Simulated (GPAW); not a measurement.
Records of electronic-structure calculations.

**Near-edge structure at the N K edge of wurtzite (GaN)₁₋ₓ(AlN)ₓ at x = 0**

It takes space group P6_3mc (No. 186, hexagonal). The conventional cell has a = 3.189 Å, b = 3.189 Å, c = 5.185 Å, α = 90.00°, β = 90.00°, γ = 120.00°. Nearest to Ga lie 4 N at 1.95 Å. Nearest to N lie 4 Ga at 1.95 Å. Farther neighbours and most contacts between anions are not listed.

```yaml
method: X-ray absorption from dipole matrix elements to empty bands, plane-wave PAW LDA (and 2 further levels or steps)
program: GPAW 26.7.0
settings_of_one_run: absorber element N, edge K, core hole XCH, cutoff 500 eV, 3×3×3 k-mesh, smearing width 0.04 eV, charge keyword -1 e, hole distance 5.185 Å, k mesh spectrum 4×4×5, empty bands 95, core width tabulated 0.1163 eV
cost: 6 runs, 4.6 min in all on 4 MPI ranks of Arm Neoverse V2, shared host (the runs of this entry)
notes: The holes are only 5.2 Å apart, so the shape is probably not converged with cell size; no larger cell was run here. The mesh is coarse (0.28 Å⁻¹ between points), so small maxima may be mesh ripples.
absorber_and_edge: N K, atom 2 of the ground-state input (counted from 1)
surroundings: 4 Ga at 1.95 Å (tetrahedral)
highest_intensity_below_16_ev: 5.2 eV above the zero, height 3.27
photon_energy_of_the_zero_with_the_added_terms: 395.2 eV (raw 403.0 eV; LDA puts this hole about 4 eV below PBE, itself good to a few eV)
```

The N K edge of atom 2, with 4 Ga at 1.95 Å (tetrahedral), has its highest intensity of the first 16 eV at 5.2 eV above the zero, near 400 eV in photon energy (LDA puts this hole about 4 eV below PBE, itself good to a few eV), 3.3 times the mean level of the first 20 eV (Gaussian full width 0.9 eV up to 4 eV, rising linearly to 3.5 eV at 25 eV). At the N K edge of atom 2 polarisation matters most near 5.3 eV, where the curves differ by 1.0 on this scale.

[Logs are printed without paths, hosts, clocks, repeated set-up lines and the standing remarks that a program may print on its own settings, such as how far it seeks lower states.]

[Hosts, paths, dates, database ids (printed as entryN), source tags and the programs' standing remarks are cut or masked in the printed files.]

[Lists of maxima count a maximum above −3 eV only where it reaches 4 % of the highest in the window and stands out from its surroundings by 2 % of it (1.5 % where it reaches 55 %); shoulders and weaker maxima are passed over, and of the rest the first, up to two pre-edge ones and the few strongest are named.]
